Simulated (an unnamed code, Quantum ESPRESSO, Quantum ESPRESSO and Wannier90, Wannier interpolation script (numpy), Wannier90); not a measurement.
**Spin Hall response of 2H PtSe2 monolayer**

How well does 2H PtSe2 monolayer turn a charge current into a spin current?

Main program and level: Quantum ESPRESSO and Wannier90; PBE, plane waves, spinors with spin–orbit coupling; Wannier interpolation.

This is a report of a sequence of runs, with most program output left out.

## Step 1: The structure

The cell holds 3 atoms: 1 Pt and 2 Se. Its edges and angles: a = 3.261 Å, b = 3.261 Å, c = 16.320 Å, α = 90.0°, β = 90.0°, γ = 120.0°. own sheet built from covalent radii, 13 A of vacuum; start for a relaxation. Vacuum lies along c.

 

## Step 2: Coarse relaxation

The built sheet is only a guess, so atoms and in-plane cell are relaxed first, cheaply: no spin–orbit coupling and a coarse mesh. The height of the cell is held.

Input file input.yaml:

```yaml
crystal:
  lattice:
    - [3.26144, 0.0, 0.0]
    - [-1.63072, 2.82449, 0.0]
    - [0.0, 0.0, 16.32]
  atoms:
    - { symbol: Pt, position: [0.0, 0.0, 0.5] }
    - { symbol: Se, position: [0.33333333, 0.66666667, 0.60158297] }
    - { symbol: Se, position: [0.33333333, 0.66666667, 0.39841703] }
kpoints:
  mp_grid: { grid: [6, 6, 1] }
scf:
  occupations: { method: fermi_dirac, width: 0.05 }
  max_iter: 100
hamiltonian:
  xc: pbe
relax:
  adjacent_minimum: "off"
  f_tol: 0.05
  max_steps: 40
  cell: { fix: [c, alpha, beta] }
```

On the command line:

```sh
> dft run input.yaml --threads 4 --pin off --max-ram 10240MiB --backend cpu --events-out ev --progress --plain --runs-dir out
```

Wall time 4.2 s (4 threads of Intel Xeon Platinum 8488C (Sapphire Rapids), shared host); peak memory 0.54 GiB; 14 s of CPU time.

The steps of the relaxation:

```
step  energy less that of the first step (eV)  largest force component (eV/Å)  pressure (GPa)  volume (Å³)
   1                                   0.0000                          0.7826            5.07       150.34
   2                                  -0.3244                          0.5724            0.10       165.65
   3                                  -0.4897                          0.1607           -0.13       181.41
   4                                  -0.4948                          0.0126            0.00       184.64
  5*                                  -0.5021                          0.0111            0.08       184.64
   6                                  -0.5022                          0.0045            0.02       185.28
  7*                                  -0.5023                          0.0045            0.02       185.28
```

Relaxation steps marked * repeat the geometry before them on a plane-wave basis chosen anew for their cell, so energy and pressure can jump there.

The run keeps the 12 symmetry operations that it works with, so distortions that break them were not tested.

```
cell as run  before  after   change
      a (Å)   3.261  3.621  +11.0 %
      b (Å)   3.261  3.621  +11.0 %
```

The atoms that moved most (Å, along periodic axes as changes of fractional coordinates times the final cell, across vacuum about the mean position):

```
atom     dx     dy      dz  length
 Se2  0.000  0.000  -0.172   0.172
 Se3  0.000  0.000   0.172   0.172
```

Final coordinates:

```xyz
3
Lattice="3.6207 0.0000 0.0000 -1.8104 3.1356 0.0000 0.0000 0.0000 16.3200" Properties=species:S:1:pos:R:3
Pt    0.0000    0.0000    8.1600
Se    0.0000    2.0904    9.6458
Se    0.0000    2.0904    6.6742
```

## Step 3: Relaxation

A finer mesh and a tighter force limit finish the relaxation; a new start also renews the basis for the changed cell.

Input file input.yaml:

```yaml
crystal:
  lattice:
    - [3.6207080262, 0.0, 0.0]
    - [-1.8103540131, 3.1356251304, 0.0]
    - [0.0, 0.0, 16.32]
  atoms:
    - { symbol: Pt, position: [0.0, 0.0, 0.5] }
    - { symbol: Se, position: [0.3333333333, 0.6666666667, 0.5910400283] }
    - { symbol: Se, position: [0.3333333333, 0.6666666667, 0.4089599717] }
kpoints:
  mp_grid: { grid: [8, 8, 1] }
scf:
  occupations: { method: fermi_dirac, width: 0.05 }
  max_iter: 100
hamiltonian:
  xc: pbe
relax:
  adjacent_minimum: "off"
  f_tol: 0.01
  max_steps: 60
  cell: { fix: [c, alpha, beta] }
```

Elapsed: 3.3 s, on 4 threads; peak memory 0.55 GiB.

Relaxation path:

```
step  energy less that of the first step (eV)  largest force component (eV/Å)  pressure (GPa)  volume (Å³)
   1                                   0.0000                          0.0698            0.06       185.28
   2                                  -0.0030                          0.0298            0.11       187.72
   3                                  -0.0032                          0.0053           -0.01       188.51
  4*                                  -0.0034                          0.0053           -0.01       188.51
```

Relaxation steps marked * repeat the geometry before them on a plane-wave basis chosen anew for their cell, so energy and pressure can jump there.

The run keeps the 12 symmetry operations that it works with, so distortions that break them were not tested.

```
cell as run  before  after  change
      a (Å)   3.621  3.652  +0.9 %
      b (Å)   3.621  3.652  +0.9 %
```

The atoms that moved most (Å, along periodic axes as changes of fractional coordinates times the final cell, across vacuum about the mean position):

```
atom     dx     dy      dz  length
 Se2  0.000  0.000  -0.025   0.025
 Se3  0.000  0.000   0.025   0.025
```

Final coordinates:

```xyz
3
Lattice="3.6521 0.0000 0.0000 -1.8260 3.1628 0.0000 0.0000 0.0000 16.3200" Properties=species:S:1:pos:R:3
Pt    0.0000    0.0000    8.1600
Se    0.0000    2.1085    9.6211
Se    0.0000    2.1085    6.6989
```

The relaxations use PAW potentials, the runs below norm-conserving ones.

## Step 4: The state with spin–orbit coupling

A spin Hall current needs spin–orbit coupling here, so the states are spinors from the start. The run fixes the density and the energy scale for the windows of the Wannier step.

Input file scf.in:

```
&control
  calculation = 'scf', prefix = 'w', outdir = './tmp', pseudo_dir = './pseudo'
/
&system
  ibrav = 0, nat = 3, ntyp = 2
  ecutwfc = 73
  occupations = 'smearing', smearing = 'mp', degauss = 0.009996
  nbnd = 59
  noncolin = .true., lspinorb = .true.
/
&electrons
  conv_thr = 1e-09, mixing_beta = 0.4, mixing_mode = 'plain', electron_maxstep = 100
/
CELL_PARAMETERS angstrom
 3.65205992 0.00000000 -0.00000000
 -1.82602996 3.16277667 -0.00000000
 -0.00000000 -0.00000000 16.32000000
ATOMIC_SPECIES
 Pt 1.0 Pt.upf
 Se 1.0 Se.upf
ATOMIC_POSITIONS crystal
 Pt -0.00000000 -0.00000000 0.50000000
 Se 0.33333333 0.66666667 0.58952969
 Se 0.33333333 0.66666667 0.41047031
K_POINTS automatic
 5 5 1 0 0 0
```

On the command line:

```sh
> OMP_NUM_THREADS=1 mpirun -n 4 pw.x -nk 4 -in scf.in > scf.out
```

This step gave:

```yaml
fermi_energy: 1.224 eV
```

The run, held to time reversal, converged; its Fermi energy lies at 1.22 eV on this program's zero.

## Step 5: Reference path

A path that lies mostly off the mesh serves as the test of the interpolation.

Input file bands.in:

```
&control
  calculation = 'bands', prefix = 'w', outdir = './tmp', pseudo_dir = './pseudo', verbosity = 'low'
/
&system
  ibrav = 0, nat = 3, ntyp = 2
  ecutwfc = 73
  occupations = 'smearing', smearing = 'mp', degauss = 0.009996
  nbnd = 59
  noncolin = .true., lspinorb = .true.
/
&electrons
  conv_thr = 1e-09, mixing_beta = 0.4, mixing_mode = 'plain', electron_maxstep = 100, diago_full_acc = .true.
/
CELL_PARAMETERS angstrom
 3.65205992 0.00000000 -0.00000000
 -1.82602996 3.16277667 -0.00000000
 -0.00000000 -0.00000000 16.32000000
ATOMIC_SPECIES
 Pt 1.0 Pt.upf
 Se 1.0 Se.upf
ATOMIC_POSITIONS crystal
 Pt -0.00000000 -0.00000000 0.50000000
 Se 0.33333333 0.66666667 0.58952969
 Se 0.33333333 0.66666667 0.41047031
K_POINTS crystal_b
4
 0.00000000 0.00000000 0.00000000 10
 0.50000000 -0.00000000 -0.00000000 10
 0.33333333 0.33333333 -0.00000000 10
 0.00000000 0.00000000 0.00000000 10
```

On the command line:

```sh
> OMP_NUM_THREADS=1 mpirun -n 4 pw.x -nk 4 -in bands.in > bands.out
```

## Step 6: States on the Wannier mesh

This interface needs every point of a uniform mesh, without symmetry, and many empty states for the outer window.

Input file nscf.in:

```
&control
  calculation = 'nscf', prefix = 'w', outdir = './tmp', pseudo_dir = './pseudo', verbosity = 'low'
/
&system
  ibrav = 0, nat = 3, ntyp = 2
  ecutwfc = 73
  occupations = 'smearing', smearing = 'mp', degauss = 0.009996
  nbnd = 122
  noncolin = .true., lspinorb = .true.
  nosym = .true., noinv = .true.
/
&electrons
  conv_thr = 1e-09, mixing_beta = 0.4, mixing_mode = 'plain', electron_maxstep = 100, diago_full_acc = .true.
/
CELL_PARAMETERS angstrom
 3.65205992 0.00000000 -0.00000000
 -1.82602996 3.16277667 -0.00000000
 -0.00000000 -0.00000000 16.32000000
ATOMIC_SPECIES
 Pt 1.0 Pt.upf
 Se 1.0 Se.upf
ATOMIC_POSITIONS crystal
 Pt -0.00000000 -0.00000000 0.50000000
 Se 0.33333333 0.66666667 0.58952969
 Se 0.33333333 0.66666667 0.41047031
K_POINTS crystal
16
 0.0000000000 0.0000000000 0.0000000000 0.06250000
 0.0000000000 0.2500000000 0.0000000000 0.06250000
 0.0000000000 0.5000000000 0.0000000000 0.06250000
 ... (the rest of the uniform mesh)
```

On the command line:

```sh
> OMP_NUM_THREADS=1 mpirun -n 4 pw.x -nk 4 -in nscf.in > nscf.out
```

Hardware: 4 MPI ranks.

## Step 7: Overlaps, projections and spin matrices

Overlaps between neighbouring points give spreads and the position operator; the spin matrices serve the spin current.

Input file pw2wan.in:

```
&inputpp
  outdir = './tmp', prefix = 'w', seedname = 'w'
  write_mmn = .true., write_amn = .true., write_spn = .true., spn_formatted = .true.
/
```

On the command line:

```sh
> OMP_NUM_THREADS=1 mpirun -n 4 pw2wannier90.x -in pw2wan.in > pw2wannier90.out
```

Hardware: 4 MPI ranks.

## Step 8: Wannier90

The subspace is chosen for smoothness across the zone with the frozen states kept; with no localisation steps the functions are the projections of the trial orbitals on that subspace.

Input file w.win:

```
num_wann = 28
num_bands = 94
exclude_bands = 1-28
dis_win_max = 20.22
dis_froz_max = 3.64
dis_num_iter = 100
dis_conv_tol = 1e-7
dis_mix_ratio = 0.8
num_iter = 0
conv_tol = 1e-6
conv_window = 4
num_print_cycles = 50
guiding_centres = true
spinors = true
spn_formatted = true
write_u_matrices = true
begin projections
f=-0.000000,-0.000000,0.500000:s;d
f=0.333333,0.666667,0.589530:s;p
f=0.333333,0.666667,0.410470:s;p
end projections
begin unit_cell_cart
ang
 3.65205992 0.00000000 -0.00000000
 -1.82602996 3.16277667 -0.00000000
 -0.00000000 -0.00000000 16.32000000
end unit_cell_cart
begin atoms_frac
Pt -0.00000000 -0.00000000 0.50000000
Se 0.33333333 0.66666667 0.58952969
Se 0.33333333 0.66666667 0.41047031
end atoms_frac
mp_grid = 4 4 1
begin kpoints
 0.0000000000 0.0000000000 0.0000000000
 0.0000000000 0.2500000000 0.0000000000
 0.0000000000 0.5000000000 0.0000000000
 ... (the rest of the uniform mesh)
end kpoints
```

On the command line:

```sh
> OMP_NUM_THREADS=1 mpirun -n 4 wannier90.x w > wannier90.out
```

Hardware: 4 MPI ranks.

Read from the output:

```yaml
gauge_invariant_spread: 30.49 Å²
diagonal_spread: 0.02445 Å²
off_diagonal_spread: 10.08 Å²
total_spread: 40.59 Å²
```

## Step 9: Check of the interpolation

Before any sum the model is held against the path.

Input file w.win:

```
(the same file with)
geninterp = true
```

On the command line:

```sh
> OMP_NUM_THREADS=1 postw90.x w > geninterp.out
```

Hardware: 1 MPI rank.

Wannier model against the run's bands. Electronic bands along the path, in eV, zero at the Fermi level; # counts the bands kept:

```
  point    #14    #15    #16    #17    #18   #19   #20   #21
      Γ   0.33   0.33   0.57   0.57   0.79  0.79  0.88  0.88
halfway  -0.80  -0.80  -0.32  -0.32   0.06  0.06  1.00  1.00
      M  -2.09  -2.09  -1.52  -1.52   1.02  1.02  1.35  1.35
halfway  -2.52  -2.33  -1.42  -0.80   0.74  0.77  1.18  1.22
      K  -2.73  -2.72  -1.28  -0.50   0.40  0.61  1.05  1.23
halfway  -1.20  -1.06  -0.73  -0.47  -0.13  0.06  1.01  1.17
      Γ   0.33   0.33   0.57   0.57   0.79  0.79  0.88  0.88
```

The same for DFT:

```
point    #14    #15    #16    #17   #18   #19   #20   #21
    Γ   0.33   0.33   0.57   0.57  0.79  0.79  0.88  0.88
    M  -2.09  -2.09  -1.52  -1.52  1.02  1.02  1.35  1.35
    K  -2.74  -2.73  -1.26  -0.49  0.42  0.62  1.05  1.23
    Γ   0.33   0.33   0.57   0.57  0.79  0.79  0.88  0.88
```

Read from the output:

```
miss along the path near the Fermi energy, r.m.s.  : 0.02 eV
miss along the path near the Fermi energy, largest : 0.0814 eV
```

## Step 10: Interpolation on dense meshes

Now the model is summed over the zone. Several meshes show the convergence; the finer ones use the symmetry of the state to skip equivalent points.

A script takes Wannier90's subspace and gauge as they are, with no iterations of its own, and reads the exact spin matrices. Pairs of states closer than 0.02 eV are damped in the spin and orbital sums (the key broadening serves the optics alone). Meshes are rounded to multiples of the Wannier mesh, and the results are averaged over the point group, which imposes its zeros and equalities. The cell holds 16.3 Å along the normal, vacuum included. Logs give S/cm of that cell; tables and results give the sheet's conductance, and components with a current or field along the normal have no meaning.

Input file berry.in:

```
seed = w
model = wannier90
reduce_mesh = true
fermi_energy = 1.22424
temperature = 100
threads = 4
electrons = 22
meshes = 52 52 1  112 112 1  164 164 1
outer_window = -14.04 20.22
frozen_window = -14.04 3.64
broadening = 0.2
plane = -0.5 -0.5 -0.0  1 0 0  0 1 0
plane_points = 61
node_window = 0.2
node_mesh = 14
```

On the command line:

```sh
> python berry.py berry.in
```

The job ended after 5 s (4 threads; peak memory 0.14 GiB).

Counting electrons on the dense mesh moves the Fermi energy by +42 meV from the typed one; the mesh and smearing of the self-consistent run and the miss of the model all enter. All sums of the script use the moved value.

The model follows the run's bands within 1.5 eV of the Fermi energy to 20 meV r.m.s. and 81 meV at worst, inside the 50 and 400 meV that were set as limits.

On the meshes from coarse to fine the spin Hall component z:xy at 100 K reads 0.313, 0.308 and 0.311 (hbar/e) e²/h. The last step changes it by under 1 %, so at the Fermi energy the sum has settled for this model.

T = 100 K, mesh [164, 164, 1]. Table of spin Hall conductivity, z:xy by shift of the Fermi energy, zero at the neutral filling:

```
shift of the Fermi energy (eV)  spin Hall conductivity, z:xy ((hbar/e) e²/h)
                         -1.50                                         0.693
                         -1.40                                         0.568
                         -1.30                                         0.449
                         -1.20                                         0.386
                         -1.10                                         0.343
                         -1.00                                         0.322
                         -0.90                                         0.326
                         -0.80                                         0.352
                         -0.65                                          0.39
                         -0.55                                         0.355
                         -0.45                                         0.276
                         -0.35                                         0.501
                         -0.25                                         0.944
                         -0.15                                         0.358
                         -0.05                                         0.195
                          0.00                                         0.311
                          0.05                                         0.431
                          0.15                                         0.623
                          0.25                                         0.902
                          0.35                                          1.02
                          0.45                                         0.904
                          0.55                                         0.858
                          0.65                                          1.31
                          0.80                                          1.18
                          0.90                                          1.12
                          1.00                                         0.753
                          1.10                                        -0.012
                          1.20                                         0.547
                          1.30                                         0.049
                          1.40                                        -0.036
                          1.50                                        -0.036
```

Sign(Ω) log10(1 + |Ω|/Å²), Ω along z of the filled states over k along [1.0, 0.0, 0.0] and k along [0.0, 1.0, 0.0].

Ten even steps from '_' (-1.01) to '@' (1.01), each cell a mean:
```
==++++********************++++====----------::----------====
====++++++**************++++++====------------------------==
--====++++++++==========++++++====--------------------------
----====++====--==--------==========------------------------
----====++++==--++::..::======++++++==----------------------
----==++****++==**==::..--++++++++**++++----::::----------::
----==++****====--**..____--====--++****++==----------------
----==++**##%%##++%%--::__::::##**##%%##**++==--------------
----==++****%%%%%%@@##++::::::####@@%%%%##****==------------
========++**==++**@@@@##++====++%%@@%%##++--**++============
========++++++==--%%####++++==++++######==--++++++==========
++++++++++======**++::::::====++====::::..**++======++++++++
++++++++++++==--**==::..__..==++++==::____--==++--==++++++++
************++----::....__::::######==::__......----==++****
**************++==--::..::--::####@@##**..==::..::--==++****
****************++==----==**++++**@@@@%%--**++++----==++****
##**********####****====--========**%%##++--++==----==++****
**********************++======++++++##%%##==**++====++++****
************************++++++++++********++**++++==++++****
**************************++++======++++++++++========++++**
++************************++++======--------------======++++
++++**********##**********++++====--------------------====++
```
Columns: k along [1.0, 0.0, 0.0] from -0.5 to 0.5; rows upwards: k along [0.0, 1.0, 0.0] from -0.5 to 0.5.

## Step 11: Size in conductance quanta

The log gives 73.8 (ħ/e) × S/cm for a cell 16.32 Å high. A sheet's conductance is that value times the height: 73.8 S/cm × 16.32×10⁻⁸ cm = 1.204×10⁻⁵ S. One quantum is e²/h = 3.874×10⁻⁵ S, so the sheet carries 0.311 (ħ/e) × e²/h, whatever the vacuum.

## Step 12: What came out

| Quantity | Value |
| --- | --- |
| spin Hall conductivity z:xy (spin:current,field) at 100 K | 0.311 (hbar/e) e²/h |
| orbital Hall conductivity z:xy at 100 K, atom-centred L of all projected shells | 3.34 (hbar/e) e²/h |
| Wannier functions | 28, miss along the path 20 meV r.m.s. near the Fermi energy |

In words: The spin Hall conductivity z:xy is 0.311 (hbar/e) e²/h. Within ±1.0 eV this spin Hall component is largest in size, about 1.4, with the Fermi energy shifted by 0.70 eV; away from zero shift the mesh wasn't checked. The curvature on the map reaches about 33 Å². Only the intrinsic part is computed; wherever there are carriers, scattering adds side-jump and skew parts of either sign.

[Logs and program files are shortened in this print: banners, set-up blocks, solver, clock and traceback lines can be left out without a mark of their own.]

[Logs are printed without paths, hosts, clocks, repeated set-up lines and the standing remarks that a program may print on its own settings, such as how far it seeks lower states.]

[Hosts, paths, dates, database ids (printed as entryN), source tags and the programs' standing remarks are cut or masked in the printed files.]

[Where a cell is said to come from a database of computed structures, the database is the Materials Project.]

[Lattice constants of own cells that a recipe calls measured were typed without a cited source.]

[This study's Quantum ESPRESSO runs used version 7.5.]
